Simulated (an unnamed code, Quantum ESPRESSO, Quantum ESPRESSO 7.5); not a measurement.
# 1T-PdS2, 1 layer: simulated STM images

Aim: filled- and empty-state images of 1T-PdS2, 1 layer in the Tersoff-Hamann picture.

Program: Quantum ESPRESSO 7.5. Level of theory: plane-wave DFT, PBE, GBRV ultrasoft pseudopotentials (geometry and cross-check by the unnamed code with PAW datasets; geometry under PBE). Results are calculated unless marked as measured.

This is a report of a sequence of runs, with most program output left out.

### Step 1. Starting point

The cell holds 3 atoms: 2 S and 1 Pd. Its edges and angles: a = 3.550 Å, b = 3.550 Å, c = 18.178 Å, α = 90.0°, β = 90.0°, γ = 120.0°. It derives from PdS2. Vacuum lies along c.

### Step 2. Relaxation with the unnamed code

A relaxation in the unnamed code fixes the structure of this slab for the runs on it.

The input, input.yaml:

```yaml
crystal:
  lattice:
    - [3.55, 0.0, 0.0]
    - [-1.775, 3.0743901834, 0.0]
    - [0.0, 0.0, 18.1782632225]
  atoms:
    - { symbol: S, position: [0.6666666667, 0.3333333333, 0.4400860468] }
    - { symbol: Pd, position: [0.0, 0.0, 0.5] }
    - { symbol: S, position: [0.3333333333, 0.6666666667, 0.5599139532] }
kpoints:
  mp_grid: { grid: [12, 12, 1] }
hamiltonian:
  xc: pbe
scf:
  occupations: { method: fermi_dirac, width: 0.05 }
  convergence: { dr2_threshold: 1.0e-08 }
relax:
  f_tol: 0.02
output:
  write_potential: true
  write_density: true
  volumetric_format: npy
```

Run with:

```bash
$ dft run input.yaml --threads 2 --pin off --max-ram 4096MiB --backend cpu --events-out ev --progress --plain --runs-dir out
```

Run time: 5.1 s. Hardware: 2 threads of Arm Neoverse V2, shared host; peak memory 0.43 GiB.

Step by step:

| step | energy less that of the first step (eV) | largest force component (eV/Å) |
| --- | --- | --- |
| 1 | 0.0000 | 1.7808 |
| 2 | -0.2632 | 0.0844 |
| 3 | -0.2639 | 0.0004 |

Forces are held to the 12 operations that the run works with; a distortion that breaks them can't arise in this run.

The atoms that moved most (Å):

```
atom     dx     dy      dz  length
  S3  0.000  0.000   0.153   0.153
  S1  0.000  0.000  -0.153   0.153
```

Final coordinates:

```xyz
3
Lattice="3.5500 0.0000 0.0000 -1.7750 3.0744 0.0000 0.0000 0.0000 18.1783" Properties=species:S:1:pos:R:3
S     1.7750    1.0248    7.8470
Pd    0.0000    0.0000    9.0891
S     0.0000    2.0496   10.3312
```

The relaxation lowers the energy by 88 meV an atom.

Read from the output:

* free energy: -8777.5110 eV
* Fermi energy: -1.443 eV
* gap by band count: 1.252 eV
* symmetry operations: 12

### Step 3. Ground state

Both faces are alike, so no dipole correction is needed.

Level of this step: plane-wave DFT, PBE, GBRV ultrasoft pseudopotentials (Quantum ESPRESSO 7.5).

The input, scf.in:

```
&control
  prefix = 'scf'
  outdir = './out'
  pseudo_dir = './pseudo'
  calculation = 'scf'
  tprnfor = .true.
/
&system
  ibrav = 0
  nat = 3
  ntyp = 2
  ecutwfc = 40
  ecutrho = 200
  occupations = 'smearing'
  smearing = 'gaussian'
  degauss = 0.01
/
&electrons
  conv_thr = 1e-07
  mixing_beta = 0.4
  electron_maxstep = 120
  mixing_mode = 'local-TF'
/
ATOMIC_SPECIES
  S   32.0600  s_pbe_v1.4.uspp.F.UPF
  Pd  106.4200  pd_pbe_v1.4.uspp.F.UPF
CELL_PARAMETERS angstrom
  3.54999999997993 0.00000000000000 0.00000000000000
  -1.77499999998997 3.07439018341738 0.00000000000000
  0.00000000000000 0.00000000000000 18.17826322250000
ATOMIC_POSITIONS crystal
  S   0.666666666667 0.333333333333 0.431670427497
  Pd  -0.000000000000 0.000000000000 0.500000000000
  S   0.333333333333 0.666666666667 0.568329572503
K_POINTS automatic
  12 12 1 0 0 0
```

Run with:

```bash
$ OMP_NUM_THREADS=1 mpirun -n 2 pw.x -nk 2 -in scf.in > scf.out
```

This step gave:

```
free energy  : -3359.6940 eV
Fermi energy : -1.550 eV
```

By routine:

```
   routine  calls
     PWSCF      1
 electrons      1
   c_bands     13
   cegterg    130
     h_psi    680
      fftw  14350
  vloc_psi    680
  sum_band     13
   mix_rho     13
      newd     14
      ffts   1503
    calbec    850
  init_run      1
add_vuspsi    680
```

### Step 4. Electrostatic potential

The electrostatic potential (plot_num = 11) is written and averaged over planes.

The input, pot.in:

```
&inputpp
  prefix = 'scf'
  outdir = './out'
  filplot = 'pot.dat'
  plot_num = 11
/
```

Run with:

```bash
$ OMP_NUM_THREADS=1 mpirun -n 2 pp.x -in pot.in > pot.out
```

Numbers from this step:

```
slope of the potential above                                          : 3.47e-5 eV/Å
upper vacuum line continued to the top atoms, over the Fermi level    : 5.736 eV
slope of the potential below                                          : -2.58e-5 eV/Å
lower vacuum line continued to the bottom atoms, over the Fermi level : 5.736 eV
vacuum level at the upper face over a Fermi level inside the gap      : 5.736 eV
vacuum level at the lower face over a Fermi level inside the gap      : 5.736 eV
```

Electrostatic potential energy of an electron; zero at the Fermi level, which the smearing puts inside the gap. Potential energy, planar mean against z:

```csv
z (Å),"potential energy, planar mean (eV)"
0.0,5.74
0.5,5.74
1.0,5.74
1.5,5.74
2.0,5.74
2.5,5.74
3.0,5.74
3.5,5.74
4.0,5.74
4.5,5.73
5.0,5.73
5.5,5.70
6.0,5.59
6.5,5.09
7.0,2.71
7.5,-5.93
8.0,-10.2
8.5,-6.68
9.0,-7.02
9.5,-6.52
10.0,-9.07
10.5,-8.93
11.0,0.566
11.5,4.62
12.0,5.49
12.5,5.68
13.0,5.72
13.5,5.73
14.0,5.74
14.5,5.74
15.0,5.74
15.5,5.74
16.0,5.74
16.5,5.74
17.0,5.74
17.5,5.74
18.0,5.74
```

The vacuum is flat to 0.1 meV/Å, so its level is well defined. Inside the slab the curve depends on the local part of the pseudopotentials; only the vacuum level has a meaning of its own.

### Step 5. Non-self-consistent run on a denser mesh

An energy window needs more k-points and empty bands than the ground state, and tightly converged tails in the vacuum.

nscf.in, as its differences from the input of step 3:

```diff
@@ -1,7 +1,6 @@
 &control
-  prefix = 'scf'
+  prefix = 'nscf'
   outdir = './out'
   pseudo_dir = './pseudo'
-  calculation = 'scf'
-  tprnfor = .true.
+  calculation = 'nscf'
 /
@@ -16,5 +15,6 @@
   degauss = 0.01
+  nbnd = 21
 /
 &electrons
-  conv_thr = 1e-07
+  conv_thr = 1e-09
   mixing_beta = 0.4
@@ -22,2 +22,3 @@
   mixing_mode = 'local-TF'
+  diago_full_acc = .true.
 /
@@ -35,2 +36,2 @@
 K_POINTS automatic
-  12 12 1 0 0 0
+  24 24 1 0 0 0
```

Run with:

```bash
$ cp -r out/scf.save out/nscf.save
$ cp out/scf.xml out/nscf.xml
$ OMP_NUM_THREADS=1 mpirun -n 2 pw.x -nk 1 -in nscf.in > nscf.out
```

This step gave:

- Fermi energy: -1.522 eV

By routine:

```
     routine  calls
       PWSCF      1
   electrons      1
     c_bands      1
     cegterg    260
       h_psi   4894
    vloc_psi   4894
        fftw  90584
h_psi:calbec   4894
      calbec   4894
  add_vuspsi   4894
       s_psi   4894
     cdiaghg   4634
       g_psi   4573
    init_run      1
```

### Step 6. Image for the window -1 to 0 eV

plot_num = 10 sums |ψ|² between emin and emax. In the Tersoff-Hamann picture the current is taken as proportional to this sum, best at low bias; filled states show at negative sample bias.

The input, ildos0.in:

```
&inputpp
  prefix = 'nscf'
  outdir = './out'
  filplot = 'ildos0.dat'
  plot_num = 10
  emin = -2.5225
  emax = -1.5225
/
```

Run with:

```bash
$ OMP_NUM_THREADS=1 mpirun -n 2 pp.x -in ildos0.in > ildos0.out
```

This step gave:

- corrugation, -1 to 0 eV, current set at 2.5 Å: 0.5696 Å
- corrugation, -1 to 0 eV, current set at 3.5 Å: 0.2258 Å
- decay constant κ of the states from -1 to 0 eV (the density falls as exp(−2κz)): 1.308 Å⁻¹

Window -1 to 0 eV. The planar mean of the window's density by height over the top atom:

| height over the top atom (Å) | planar mean of the window's density (e/Å³) |
| --- | --- |
| 1.50 | 0.00408 |
| 1.70 | 0.00246 |
| 1.90 | 0.00149 |
| 2.10 | 9.0e-4 |
| 2.30 | 5.4e-4 |
| 2.50 | 3.2e-4 |
| 2.70 | 1.9e-4 |
| 2.90 | 1.2e-4 |
| 3.10 | 6.9e-5 |
| 3.30 | 4.1e-5 |
| 3.50 | 2.4e-5 |
| 3.70 | 1.4e-5 |
| 3.90 | 8.4e-6 |
| 4.10 | 4.9e-6 |
| 4.30 | 2.9e-6 |
| 4.50 | 1.7e-6 |
| 4.70 | 9.7e-7 |
| 4.90 | 5.6e-7 |

Density over a1 and a2. Window -1 to 0 eV about the Fermi level; constant height, 2.5 Å over the top atom.

Ten even steps from '0' (1.76 × 1e-4 e/Å³) to '9' (6.48 × 1e-4 e/Å³), each cell a mean:
```
00000112233444455444332211100000
00001122344555665554433221100000
00112234456667776655443221100000
01123345667788877665443221100000
11234456778899887765443211100001
22345567889999987765432211100011
23445678999999987655432211101112
33456788999999877654322111111112
34566789999998776543321111111122
34567788898887665433211111111223
44566778887776554322111100111223
44556667766655433221110000111223
34455555555444322211100000111223
33444444444332221110000000111222
23333333332222111100000000111122
22222222222111110000000000111112
11111111111111110000000001111111
11111111111111111111111111111111
00000000000111111111111111100000
00000000011111122222211111100000
00000000111222223332222111100000
00000001122233333333322211100000
```
Columns: a1 from 0 to 0.969; rows upwards: a2 from 0 to 0.969.

Tip height over the top atom over a1 and a2. Window -1 to 0 eV about the Fermi level; constant current, set by the mean density at 2.5 Å.

Ten even steps from '0' (2.16 Å) to '9' (2.73 Å), each cell a mean:
```
00112344556677777776665543321000
01223455667778888777765543321000
12344566778888888887766543321111
23455677888999998887766543321112
34566778899999999887766543222223
45667888999999999887765543222233
56678899999999999887665433222334
56778899999999998877654433223345
67788999999999988776554332233445
67788999999998887765543322333456
67788899999888776655433222334456
67788888888877766544332222334456
66777888877776655433222222334456
66677777766665544332221222334455
55666666665554433222211222334445
45555555544443332222222222333444
44444444333333222222222222233333
33333333322222333333333322222223
22222222222333333344333333222222
11111112223334444444444333222111
00001122334455555555554443221100
00001223445556666666655443321100
```
Columns: a1 from 0 to 0.969; rows upwards: a2 from 0 to 0.969.

Density over a1 and a2. Window -1 to 0 eV about the Fermi level; constant height, 3.5 Å over the top atom.

Ten even steps from '0' (1.89 × 1e-5 e/Å³) to '9' (3.41 × 1e-5 e/Å³), each cell a mean:
```
00000112233445555554433221100000
00011223345566666655433221100000
00112234556777777665443221100000
11223345667888887766543221100000
12334566788999988766543221100001
23345667889999988765433221100111
33456778999999987765433221101122
34567789999999887655432211111123
44567789999998776554332111111223
45567788888887765443322111112233
45567788888876554332221111112233
45566677766665443222111111112223
44555666665554432221111111112233
34444444444433322111111111112233
33333333333322221111111111112223
22222222222211111111111111111122
11221212111111111111111111111111
11111111111111111111111111111111
00000000101111222222222111100100
00000000111112222222222111100000
00000000112223333333332221100000
00000011122334444444333221100000
```
Columns: a1 from 0 to 0.969; rows upwards: a2 from 0 to 0.969.

Tip height over the top atom over a1 and a2. Window -1 to 0 eV about the Fermi level; constant current, set by the mean density at 3.5 Å.

Ten even steps from '0' (3.39 Å) to '9' (3.61 Å), each cell a mean:
```
00011223445566666666554432211000
01122344556677777766654433211000
11233455677788888777654333211111
22344567788889988877654432211111
33445678889999998877654433211112
34556788899999988877654332221223
45567789999999998776554332212233
55677899999999988766543322222234
56678899999999887765543322223345
56678899999988876655443221223445
66678888888887766544332222233345
56677788887776654443222222223445
56667777777665544332222222233345
55566666655555443221121212223445
44555555544443332222211222233334
34443344433333222222222222223333
33333333332222222221122222222223
22222222222222222222222222222222
11111111112222333333333222211111
00001111122233343343343322221111
00001112223344444444443332211100
00001122334455555555544333211000
```
Columns: a1 from 0 to 0.969; rows upwards: a2 from 0 to 0.969.

Density of the states in the window in the ca plane at fractional y = 0.000, with atoms of Pd within 0.2 Å of it.

Ten even steps from '0' (0.00 Å⁻³) to '9' (0.12 Å⁻³), each cell a mean:
```
00000000000000000000388610000000000000000000
00000000000000000001123110000000000000000000
00000000000000000112100122100000000000000000
00000000000000000122200122210000000000000000
00000000000000000122100122210000000000000000
00000000000000000011111111100000000000000000
00000000000000000000157210000000000000000000
00000000000000000000583920000000000000000000
```
Columns run along c (18.2 Å), rows up along a (3.5 Å). Atoms in or near the plane, at fractional coordinates: Pd at (0.50, 0.00).

Shared out to the nearest atoms, the density of the states in the window (by size) has 82 % on S; its largest share on one atom is 41 % (S3), and it takes 2 of the 3 atoms to pass 80 %.

### Step 7. States from 0 to 1 eV

The input, ildos1.in:

```
&inputpp
  prefix = 'nscf'
  outdir = './out'
  filplot = 'ildos1.dat'
  plot_num = 10
  emin = -1.5225
  emax = -0.5225
/
```

Run with:

```bash
$ OMP_NUM_THREADS=1 mpirun -n 2 pp.x -in ildos1.in > ildos1.out
```

Read from the output:

| Property | Result |
| --- | --- |
| corrugation, 0 to 1 eV, current set at 2.5 Å | 0.3051 Å |
| corrugation, 0 to 1 eV, current set at 3.5 Å | 0.1689 Å |
| decay constant κ of the states from 0 to 1 eV (the density falls as exp(−2κz)) | 1.231 Å⁻¹ |

Window 0 to 1 eV. Planar mean of the window's density against height over the top atom:

| height over the top atom (Å) | planar mean of the window's density (e/Å³) |
| --- | --- |
| 1.50 | 0.00300 |
| 1.70 | 0.00191 |
| 1.90 | 0.00121 |
| 2.10 | 7.6e-4 |
| 2.30 | 4.8e-4 |
| 2.50 | 3.0e-4 |
| 2.70 | 1.8e-4 |
| 2.90 | 1.1e-4 |
| 3.10 | 6.9e-5 |
| 3.30 | 4.2e-5 |
| 3.50 | 2.6e-5 |
| 3.70 | 1.6e-5 |
| 3.90 | 9.5e-6 |
| 4.10 | 5.7e-6 |
| 4.30 | 3.5e-6 |
| 4.50 | 2.1e-6 |
| 4.70 | 1.3e-6 |
| 4.90 | 7.8e-7 |

Density over a1 and a2. Window 0 to 1 eV about the Fermi level; constant height, 2.5 Å over the top atom.

Values in units of 1e-4 e/Å³, 12 rows by 16 columns, each cell a mean:
```
2.1 2.2 2.4 2.7 2.9 3.2 3.4 3.5 3.4 3.3 3.1 2.8 2.5 2.3 2.1 2.0
2.3 2.5 2.7 3.0 3.3 3.5 3.6 3.7 3.6 3.4 3.1 2.8 2.5 2.3 2.2 2.2
2.6 2.8 3.1 3.4 3.6 3.8 3.8 3.8 3.6 3.4 3.1 2.8 2.6 2.4 2.4 2.4
2.9 3.2 3.4 3.7 3.8 3.9 3.9 3.8 3.6 3.3 3.1 2.8 2.7 2.6 2.6 2.7
3.2 3.4 3.6 3.8 3.9 3.9 3.8 3.7 3.5 3.3 3.0 2.9 2.8 2.7 2.8 3.0
3.3 3.5 3.6 3.7 3.7 3.7 3.6 3.5 3.3 3.2 3.0 2.9 2.8 2.9 3.0 3.2
3.3 3.4 3.4 3.5 3.5 3.4 3.3 3.2 3.1 3.0 2.9 2.9 2.9 3.0 3.1 3.2
3.1 3.1 3.1 3.1 3.1 3.1 3.0 3.0 3.0 2.9 2.9 2.9 2.9 2.9 3.0 3.0
2.7 2.7 2.7 2.7 2.7 2.8 2.8 2.9 2.9 2.9 2.9 2.9 2.9 2.8 2.8 2.8
2.4 2.4 2.4 2.4 2.5 2.6 2.7 2.8 2.9 2.9 2.9 2.9 2.8 2.7 2.6 2.5
2.1 2.1 2.2 2.3 2.5 2.7 2.8 3.0 3.0 3.1 3.0 2.9 2.7 2.5 2.3 2.2
2.0 2.1 2.2 2.4 2.6 2.9 3.1 3.2 3.2 3.2 3.0 2.8 2.6 2.4 2.2 2.1
```
Columns: a1 from 0 to 0.969; rows upwards: a2 from 0 to 0.969.

Tip height over the top atom over a1 and a2. Window 0 to 1 eV about the Fermi level; constant current, set by the mean density at 2.5 Å.

Values in Å, 12 rows by 16 columns, each cell a mean:
```
2.33 2.36 2.40 2.45 2.50 2.53 2.55 2.56 2.56 2.54 2.52 2.48 2.43 2.38 2.34 2.32
2.38 2.42 2.46 2.51 2.54 2.57 2.58 2.58 2.57 2.55 2.52 2.48 2.43 2.39 2.36 2.35
2.44 2.48 2.52 2.55 2.58 2.60 2.60 2.59 2.58 2.55 2.52 2.48 2.44 2.41 2.40 2.41
2.50 2.53 2.56 2.58 2.60 2.61 2.61 2.60 2.58 2.55 2.52 2.48 2.45 2.44 2.44 2.46
2.53 2.56 2.58 2.60 2.61 2.61 2.60 2.59 2.57 2.54 2.51 2.49 2.47 2.47 2.48 2.50
2.55 2.57 2.58 2.59 2.59 2.59 2.58 2.57 2.55 2.53 2.50 2.49 2.48 2.49 2.50 2.53
2.54 2.55 2.56 2.56 2.56 2.56 2.55 2.54 2.52 2.51 2.50 2.49 2.49 2.50 2.51 2.53
2.51 2.52 2.52 2.52 2.52 2.52 2.51 2.51 2.50 2.49 2.49 2.49 2.49 2.50 2.50 2.51
2.47 2.46 2.46 2.46 2.47 2.47 2.48 2.48 2.49 2.49 2.49 2.49 2.49 2.48 2.48 2.47
2.40 2.40 2.40 2.41 2.43 2.45 2.47 2.48 2.49 2.50 2.50 2.49 2.47 2.46 2.44 2.42
2.35 2.34 2.36 2.39 2.42 2.45 2.48 2.50 2.51 2.51 2.50 2.49 2.46 2.42 2.39 2.36
2.31 2.32 2.36 2.40 2.45 2.49 2.51 2.53 2.54 2.53 2.51 2.48 2.44 2.40 2.36 2.32
```
Columns: a1 from 0 to 0.969; rows upwards: a2 from 0 to 0.969.

Density over a1 and a2. Window 0 to 1 eV about the Fermi level; constant height, 3.5 Å over the top atom.

Ten even steps from '_' (2.03 × 1e-5 e/Å³) to '@' (3.02 × 1e-5 e/Å³), each cell a mean:
```
..__..::..--====++********####****##******++**++------..::..__..
::::..::----==++====**##****%%##****##**++==++++----::..::::....
..::::--==--++******##%%####%%%%##%%##****++==--==--::....::..::
--==::++==--******##**@@@@##%%@@######**##++--==------..::::::::
--====++++******%%####@@%%##@@%%##%%****##++++==------==::::==::
==**====****######%%%%%%@@%%%%########**++==++++----==--::====::
++**++**##########@@@@@@@@@@%%%%######**++++++++++++------++++==
++****##%%%%@@%%%%@@@@@@@@##@@@@####******++++========++====++==
**##****######%%%%@@@@%%%%**%%%%****##********==++++++++==++****
####**%%%%%%@@%%##%%##@@@@##%%##**##**++++++++==++++==++++++++**
##++****##%%####%%####%%##**##****##++******++==##++==******++##
####**##%%############%%****##****++****++**++++++++**++****++##
**********************##******++****++++****++++++**++++****++**
++**++==****####++++++**++**++++**++****++++**++++****++**++++**
++**==++++--++++==++++==++**++++++++++****++**++++++++++++****==
++++==++==--++==++++++====++++==++**==**++++++++**++==++++==++==
--==::--==------::==++====++++==**++++**++**++++**++++++====++::
----::--::--==::--==--++==++++==++**++++++**++==++++====--====::
..::..::....::----::--====++++++**++++++****++++++====--::----::
--....--::::::::==========**++++********++++**====++====::::::::
..__......::::----==++==++**++++****++++++**++==++------::::__..
::....--::..----::==++==++******####****++==++++------....--....
```
Columns: a1 from 0 to 0.969; rows upwards: a2 from 0 to 0.969.

Tip height over the top atom over a1 and a2. Window 0 to 1 eV about the Fermi level; constant current, set by the mean density at 3.5 Å.

Values in Å, 12 rows by 16 columns, each cell a mean:
```
3.43 3.45 3.45 3.48 3.50 3.52 3.52 3.53 3.52 3.52 3.50 3.50 3.47 3.45 3.44 3.43
3.45 3.46 3.47 3.51 3.52 3.53 3.54 3.54 3.53 3.52 3.51 3.48 3.47 3.45 3.45 3.44
3.48 3.49 3.51 3.52 3.54 3.54 3.55 3.54 3.54 3.52 3.51 3.50 3.47 3.46 3.46 3.45
3.50 3.51 3.52 3.54 3.54 3.55 3.55 3.54 3.53 3.52 3.50 3.50 3.49 3.47 3.48 3.49
3.52 3.52 3.54 3.55 3.55 3.55 3.54 3.55 3.52 3.52 3.51 3.50 3.49 3.49 3.49 3.51
3.52 3.53 3.54 3.54 3.53 3.54 3.54 3.53 3.52 3.51 3.51 3.49 3.50 3.50 3.51 3.51
3.53 3.52 3.52 3.53 3.53 3.52 3.52 3.52 3.51 3.51 3.51 3.50 3.51 3.50 3.52 3.51
3.51 3.50 3.51 3.51 3.50 3.51 3.51 3.50 3.51 3.51 3.51 3.51 3.51 3.51 3.51 3.51
3.49 3.48 3.47 3.48 3.49 3.49 3.50 3.49 3.51 3.50 3.51 3.50 3.50 3.49 3.49 3.49
3.46 3.45 3.45 3.47 3.47 3.48 3.50 3.49 3.50 3.51 3.51 3.49 3.50 3.49 3.48 3.46
3.43 3.44 3.44 3.45 3.47 3.49 3.50 3.50 3.52 3.51 3.51 3.50 3.49 3.47 3.45 3.45
3.43 3.43 3.44 3.46 3.48 3.49 3.51 3.52 3.52 3.51 3.50 3.49 3.48 3.45 3.44 3.43
```
Columns: a1 from 0 to 0.969; rows upwards: a2 from 0 to 0.969.

### Step 8. Image for the window -0.3 to 0 eV

The input, ildos2.in:

```
&inputpp
  prefix = 'nscf'
  outdir = './out'
  filplot = 'ildos2.dat'
  plot_num = 10
  emin = -1.8225
  emax = -1.5225
/
```

Run with:

```bash
$ OMP_NUM_THREADS=1 mpirun -n 2 pp.x -in ildos2.in > ildos2.out
```

Window -0.3 to 0 eV. The planar mean of the window's density stays at 0 e/Å³ for height over the top atom from 1.5 to 4.9 Å.

The density is 0 e/Å³ all over the map of a1 and a2.

(Part 1 of 2 ends here.)

[Logs are printed without paths, hosts, clocks, repeated set-up lines and the standing remarks that a program may print on its own settings, such as how far it seeks lower states.]

[Hosts, paths, dates, database ids (printed as entryN), source tags and the programs' standing remarks are cut or masked in the printed files.]

[Maps of the electrostatic potential energy from the unnamed code leave out the sawtooth potential of an applied field or a dipole correction, so their vacuum need not be flat; planar profiles and work functions include it.]
